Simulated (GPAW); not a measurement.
**1T-SbSI monolayer: simulated STM images**

Aim: Tersoff-Hamann images of 1T-SbSI monolayer at several biases.

Main program and level: GPAW 26.7.0; GPAW, PAW setups; layer in a repeated cell with vacuum, relaxation of atoms and in-plane cell, in the first sound run; inputs show where later runs differ.

Report form: the programs' logs are mostly left out.

### Step 1. Starting point

The cell holds 3 atoms: 1 I, 1 Sb and 1 S. Cell: a = 4.137 Å, b = 4.137 Å, c = 16.872 Å, α = 90.0°, β = 90.0°, γ = 120.0°. Vacuum lies along c.

### Step 2. Relaxing the atoms

Forces are removed first; all later runs use this geometry.

File run.py:

```python
import json
import numpy as np
from ase import Atoms
from ase.filters import FrechetCellFilter
from ase.optimize import BFGS
from gpaw import GPAW, PW

slab = Atoms(
    ['I', 'Sb', 'S'],
    positions=[
        [2.06850, 1.19425, 7.00000],
        [0.00000, 0.00000, 8.79610],
        [-0.00000, 2.38850, 9.87193]],
    cell=[[4.137, 0.0, 0.0], [-2.0685, 3.58275, 0.0], [0.0, 0.0, 16.8719]],
    pbc=[True, True, True])

slab.calc = GPAW(mode=PW(600), xc='PBE', kpts={'size': (9, 9, 1), 'gamma': True},
                 occupations={'name': 'fermi-dirac', 'width': 0.05}, nbands='160%',
                 convergence={'density': 1e-05}, maxiter=200,
                 symmetry={'tolerance': 1e-3}, txt='slab.txt')
result = {}
# The in-plane cell is free; stress needs a cell that repeats along all three vectors
path = []
opt = BFGS(FrechetCellFilter(slab, mask=[1, 1, 0, 0, 0, 1]), maxstep=0.2)
opt.attach(lambda: path.append((slab.get_potential_energy(), slab.positions.tolist(), slab.get_forces().tolist())))
result['relaxed'] = bool(opt.run(fmax=0.02, steps=45))
result['path'] = path
result['cell'] = slab.cell.tolist()
print('in-plane lattice', slab.cell.cellpar().round(4)[[0, 1, 5]])
energy = slab.get_potential_energy()
fermi = slab.calc.get_fermi_level()
v = slab.calc.get_electrostatic_potential().mean((0, 1)) - fermi
n = slab.calc.get_pseudo_density().mean((0, 1))
L = slab.cell[2, 2]
z = np.arange(len(v)) * L / len(v)
low, high = slab.positions[:, 2].min(), slab.positions[:, 2].max()
below, above = np.interp([low - 4.8, high + 4.8], z, v)
slopes = [np.interp(x, z, np.gradient(v, z)) for x in (low - 4.8, high + 4.8)]
eps = np.array([[slab.calc.get_eigenvalues(k, s) for k in range(len(slab.calc.get_ibz_k_points()))]
                for s in range(slab.calc.get_number_of_spins())]) - fermi
top, bottom = eps[eps < 0].max(), eps[eps > 0].min()
dipole = slab.get_dipole_moment()[2]
print(f'energy {energy:.4f} eV, Fermi level {fermi:.4f} eV, dipole {dipole:.5f} e A')
print(f'potential 4.8 A off the faces, from the Fermi level: lower {below:.4f} eV, upper {above:.4f} eV')
print(f'slope of the potential there: lower {slopes[0]:.5f}, upper {slopes[1]:.5f} eV/A')
print(f'nearest levels on the mesh: {top:.4f} and {bottom:.4f} eV')
print('magnetic moment', round(slab.get_magnetic_moment(), 3))
result.update(energy=energy, fermi=fermi, dipole=dipole, below=below, above=above, slopes=slopes, edges=[top, bottom],
              z=z.tolist(), v=v.tolist(), n=n.tolist(), positions=slab.positions.tolist(),
              forces=slab.get_forces(apply_constraint=False).tolist(), moments=slab.get_magnetic_moments().tolist())
json.dump(result, open('result.json', 'w'))
```

Started as:

```console
OMP_NUM_THREADS=1 OPENBLAS_NUM_THREADS=1 python run.py
```

It took 4.5 min on 1 thread of INTEL XEON PLATINUM 8581C at 2.10GHz (Emerald Rapids), shared host; peak memory 0.39 GiB.

Numbers from this step:

- dipole along the normal: -0.04818 e·Å
- levels nearest the Fermi level on the mesh: -0.8337, 0.7397 eV from the Fermi level

Table of electrostatic potential energy of an electron (without an applied field's), less the Fermi level, planar mean by z:

z (Å), electrostatic potential energy of an electron (without an applied field's), less the Fermi level, planar mean (eV) and a bar from the least value:
```
        0        5.1 ##############################
        1        5.1 ##############################
        2        5.0 ##############################
        3        5.0 ##############################
        4        4.9 ##############################
        5        4.6 #############################
        6       -1.5 ###################
        7      -10.8 ####
        8       -1.6 ###################
        9      -13.5 
       10      -10.5 #####
       11        3.0 ##########################
       12        5.1 ##############################
       13        5.2 ##############################
       14        5.2 ##############################
       15        5.2 ##############################
       16        5.1 ##############################
```

The pseudo valence density, planar mean oscillates, so the rows of the table below give means over windows of 1 Å about each position, cut where the curve ends. Its maxima inside the range that stand out by 2 % of the span (Å: e/Å³): 6.2: 0.263, 7.2: 0.288, 8.8: 1.10. Its minima: 6.7: 0.128, 7.9: 0.193.

Pseudo valence density, planar mean against z; means over each step:

```csv
z (Å),"pseudo valence density, planar mean (e/Å³)"
3,6.0e-5
4,0.00126
5,0.0250
6,0.190
7,0.216
8,0.282
9,0.775
10,0.314
11,0.127
12,0.00864
13,4.0e-4
14,2.0e-5
```

The relaxation lowered the energy of the cell by 0.410 eV (energies extrapolated to zero smearing; the optimiser's log prints free energies). The largest force left on a free atom is 0.013 eV/Å.

### Step 3. Plane waves, PBE

The work function is the vacuum plateau of the electrostatic potential less the Fermi level; a dipole layer lets the two faces have plateaus of their own.

This step: GPAW, PAW setups; slab in vacuum (GPAW 26.7.0).

The cell differs from the one that the last finished run ended in (c 16.872 → 17.446 Å).

File run.py:

```python
import json
import numpy as np
from ase import Atoms
from ase.dft.stm import STM
from gpaw import GPAW, PW

slab = Atoms(
    ['I', 'Sb', 'S'],
    positions=[
        [2.04192, 1.17891, 7.00000],
        [0.00000, -0.00000, 9.13938],
        [0.00000, 2.35781, 10.44610]],
    cell=[[4.08384, 0.0, 0.0], [-2.04192, 3.53672, 0.0], [0.0, 0.0, 17.4461]],
    pbc=[True, True, False])

slab.calc = GPAW(mode=PW(400), xc='PBE', kpts={'size': (9, 9, 1), 'gamma': True},
                 occupations={'name': 'fermi-dirac', 'width': 0.05}, nbands='160%',
                 convergence={'density': 1e-05}, maxiter=200,
                 poissonsolver={'dipolelayer': 'xy'},
                 symmetry={'tolerance': 1e-3}, txt='slab.txt')
result = {}
energy = slab.get_potential_energy()
fermi = slab.calc.get_fermi_level()
v = slab.calc.get_electrostatic_potential().mean((0, 1)) - fermi
n = slab.calc.get_pseudo_density().mean((0, 1))
L = slab.cell[2, 2]
z = np.arange(len(v)) * L / len(v)
low, high = slab.positions[:, 2].min(), slab.positions[:, 2].max()
below, above = np.interp([low - 4.8, high + 4.8], z, v)
slopes = [np.interp(x, z, np.gradient(v, z)) for x in (low - 4.8, high + 4.8)]
eps = np.array([[slab.calc.get_eigenvalues(k, s) for k in range(len(slab.calc.get_ibz_k_points()))]
                for s in range(slab.calc.get_number_of_spins())]) - fermi
top, bottom = eps[eps < 0].max(), eps[eps > 0].min()
dipole = slab.get_dipole_moment()[2]
print(f'energy {energy:.4f} eV, Fermi level {fermi:.4f} eV, dipole {dipole:.5f} e A')
print(f'potential 4.8 A off the faces, from the Fermi level: lower {below:.4f} eV, upper {above:.4f} eV')
print(f'slope of the potential there: lower {slopes[0]:.5f}, upper {slopes[1]:.5f} eV/A')
print(f'nearest levels on the mesh: {top:.4f} and {bottom:.4f} eV')
print('magnetic moment', round(slab.get_magnetic_moment(), 3))
result.update(energy=energy, fermi=fermi, dipole=dipole, below=below, above=above, slopes=slopes, edges=[top, bottom],
              z=z.tolist(), v=v.tolist(), n=n.tolist(), positions=slab.positions.tolist(),
              forces=slab.get_forces(apply_constraint=False).tolist(), moments=slab.get_magnetic_moments().tolist())

# Images need the states of the whole zone, up to time reversal
slab.calc = slab.calc.fixed_density(symmetry={'point_group': False}, txt='states.txt', nbands='250%',
                                    convergence={'bands': 'CBM+1.8'})
stm = STM(slab)
result['stm'] = []
for bias in [-2.0, -1.0, 1.5]:
    height = high + 3.0
    current = stm.get_averaged_current(bias, height)
    x, y, h = stm.scan(bias, current)
    i, f = divmod(height / L * stm.ldos.shape[2], 1)
    I = abs((1 - f) * stm.ldos[:, :, int(i)] + f * stm.ldos[:, :, int(i) + 1])
    print(f'bias {bias} V: mean current at 3.0 A {current:.4e}, corrugation {np.ptp(h):.4f} A')
    result['stm'].append(dict(bias=bias, current=current, h=(h - high).tolist(), I=I.tolist()))
json.dump(result, open('result.json', 'w'))
```

Run time: 52 s. Hardware: 1 thread; peak memory 0.39 GiB.

Numbers from this step:

```
dipole along the normal                    : -0.03275 e·Å
levels nearest the Fermi level on the mesh : -0.8333, 0.7386 eV from the Fermi level
upper work function                        : 5.297 eV
lower work function                        : 4.887 eV
corrugation -2                             : 0.5413 Å
corrugation -1                             : 0.8555 Å
corrugation 1.5                            : 0.1940 Å
upper ionisation energy                    : 6.130 eV
```

The electrostatic potential energy of an electron (without an applied field's), less the Fermi level, planar mean by z:

z (Å), electrostatic potential energy of an electron (without an applied field's), less the Fermi level, planar mean (eV) and a bar from the least value:
```
      0.0        5.1 ##############################
      0.5        4.9 #############################
      1.0        4.9 #############################
      1.5        4.9 #############################
      2.0        4.9 #############################
      2.5        4.9 #############################
      3.0        4.9 #############################
      3.5        4.9 #############################
      4.0        4.9 #############################
      4.5        4.9 #############################
      5.0        4.7 #############################
      5.5        4.3 ############################
      6.0        2.1 #########################
      6.5       -5.6 ##############
      7.0      -15.0 
      7.5       -6.3 #############
      8.0       -0.5 #####################
      8.5       -4.1 ################
      9.0      -13.5 ##
      9.5      -10.5 #######
     10.0       -6.8 ############
     10.5      -10.6 #######
     11.0       -0.4 ######################
     11.5        4.0 ############################
     12.0        5.0 ##############################
     12.5        5.2 ##############################
     13.0        5.3 ##############################
     13.5        5.3 ##############################
     14.0        5.3 ##############################
     14.5        5.3 ##############################
     15.0        5.3 ##############################
     15.5        5.3 ##############################
     16.0        5.3 ##############################
     16.5        5.3 ##############################
     17.0        5.3 ##############################
```

The pseudo valence density, planar mean oscillates, so the rows of the table below give means over windows of 1 Å about each position, cut where the curve ends. Its maxima inside the range that stand out by 2 % of the span (Å: e/Å³): 6.5: 0.264, 7.5: 0.288, 9.0: 1.05. Its minima: 6.9: 0.145, 8.2: 0.192.

Table of pseudo valence density, planar mean by z; means over each step:

```csv
z (Å),"pseudo valence density, planar mean (e/Å³)"
3,2.6e-5
4,5.1e-4
5,0.0106
6,0.134
7,0.207
8,0.233
9,0.749
10,0.387
11,0.194
12,0.0224
13,9.9e-4
14,5.1e-5
```

Tip height over the top atom over a1 and a2. Sample bias -2 V, constant current at the mean current 3.0 Å over the top atom.

Ten even steps from '_' (2.69 Å) to '@' (3.23 Å):
```
__..::--==++****########****++==--::..__
..::--==++**######%%######**++==--::..__
::--==++**##%%%%%%%%%%%%##**++==--::....
--==++**##%%%%@@@@@@%%%%##**++==--::..::
--++**##%%@@@@@@@@@@@@%%##**++----::::--
==**##%%%%@@@@@@@@@@%%%%##**==--::::::--
++**##%%@@@@@@@@@@@@%%##**++==--::::--==
**####%%@@@@@@@@@@%%####**++----::----++
**##%%%%@@@@@@@@%%%%##**++==--::::--==++
**####%%%%@@%%%%####**++==--::::::--==++
**####%%%%%%%%####**++==--::::::::--==++
****##########****++==--::::..::::--==++
++************++++==--::::....::::--==++
==++++++++++====----::::......::::----==
--========--------::::::::::::::::------
------------::::::::::::::::::::::::::--
::::::::::::::::----------------::::::::
..........::::----==========----::::....
______..::----==++++++++++++==----::..__
____..::----==++**********++==----::..__
```
Columns: a1 from 0 to 0.95; rows upwards: a2 from 0 to 0.95.

Local density of states summed over the bias window over a1 and a2. Sample bias -2 V, constant height 3.0 Å over the top atom.

Ten even steps from '0' (1.80 × 1e-5 arbitrary) to '9' (7.15 × 1e-5 arbitrary):
```
00012234555543221000
00123455666554321000
01234567777654321000
12345678887654321000
12456899998654211001
23567999997653211011
34578999987543211112
35678999876532111112
45678998765432111123
45677877654321101123
45566665543211001123
34555554332110001123
33444433221100001122
22333222111000001112
12222111110000001111
11111111111111111111
00000001111111111000
00000011122222111000
00000112233332211000
00001123344433211000
```
Columns: a1 from 0 to 0.95; rows upwards: a2 from 0 to 0.95.

Tip height over the top atom over a1 and a2. Sample bias -1 V, constant current at the mean current 3.0 Å over the top atom.

Ten even steps from '_' (2.44 Å) to '@' (3.30 Å):
```
__..::==++**################**++==::..__
..::==++**####%%%%%%%%%%####**++==::..__
::==++**##%%%%@@@@@@@@%%%%##**++==::....
==++**##%%%%@@@@@@@@@@%%%%##**++==::::::
++**##%%%%@@@@@@@@@@@@%%%%##**++--::::--
++####%%@@@@@@@@@@@@@@%%####++==--::--==
**##%%@@@@@@@@@@@@@@@@%%##**++==----==++
**##%%@@@@@@@@@@@@@@%%##**++==--::--==++
####%%@@@@@@@@@@@@%%####**==--::::--==**
####%%@@@@@@@@@@%%####**++==::::::==++**
####%%%%%%%%%%%%####**++==::::::::==++**
**####%%%%%%####****++==::......::==++**
**############**++====::........::====++
++**********++++==--::::......::::--==++
++++++++++++====--::::::....::::::--====
==========------::::::::::::::::::------
::::::::::::::------========------::::::
........::::--======++++++======--::::..
______..::--==++++********++++==--::..__
____..::==++++****######****++++==::..__
```
Columns: a1 from 0 to 0.95; rows upwards: a2 from 0 to 0.95.

Local density of states summed over the bias window over a1 and a2. Sample bias -1 V, constant height 3.0 Å over the top atom.

Values in units of 1e-5 arbitrary, 12 rows by 16 columns, each cell a mean:
```
0.3 0.4 0.5 0.7 0.9 1.1 1.3 1.4 1.3 1.2 1.1 0.9 0.6 0.5 0.4 0.3
0.4 0.6 0.8 1.1 1.4 1.6 1.7 1.7 1.6 1.4 1.2 0.9 0.6 0.5 0.4 0.4
0.6 0.8 1.1 1.4 1.7 1.9 2.0 2.0 1.7 1.5 1.2 0.9 0.6 0.5 0.4 0.4
0.8 1.1 1.5 1.8 2.0 2.1 2.1 2.0 1.7 1.4 1.0 0.8 0.5 0.4 0.5 0.6
1.0 1.3 1.6 1.9 2.1 2.1 2.0 1.8 1.4 1.1 0.8 0.6 0.5 0.4 0.5 0.7
1.1 1.4 1.6 1.8 1.9 1.8 1.6 1.4 1.1 0.8 0.6 0.5 0.4 0.5 0.6 0.8
1.0 1.2 1.4 1.5 1.5 1.4 1.2 1.0 0.7 0.6 0.4 0.4 0.4 0.5 0.6 0.8
0.9 1.0 1.1 1.1 1.0 0.9 0.8 0.7 0.5 0.4 0.4 0.4 0.4 0.5 0.6 0.7
0.7 0.7 0.8 0.7 0.7 0.6 0.5 0.5 0.4 0.4 0.4 0.4 0.4 0.4 0.5 0.6
0.5 0.5 0.5 0.5 0.5 0.4 0.4 0.5 0.5 0.5 0.5 0.5 0.4 0.4 0.4 0.5
0.3 0.3 0.4 0.4 0.4 0.5 0.6 0.6 0.7 0.7 0.6 0.6 0.5 0.4 0.4 0.4
0.3 0.3 0.4 0.4 0.6 0.7 0.8 0.9 1.0 0.9 0.8 0.7 0.6 0.5 0.4 0.3
```
Columns: a1 from 0 to 0.95; rows upwards: a2 from 0 to 0.95.

(Continued in part 2 of 2.)

[Logs are printed without paths, hosts, clocks, repeated set-up lines and the standing remarks that a program may print on its own settings, such as how far it seeks lower states.]

[Hosts, paths, dates, database ids (printed as entryN), source tags and the programs' standing remarks are cut or masked in the printed files.]
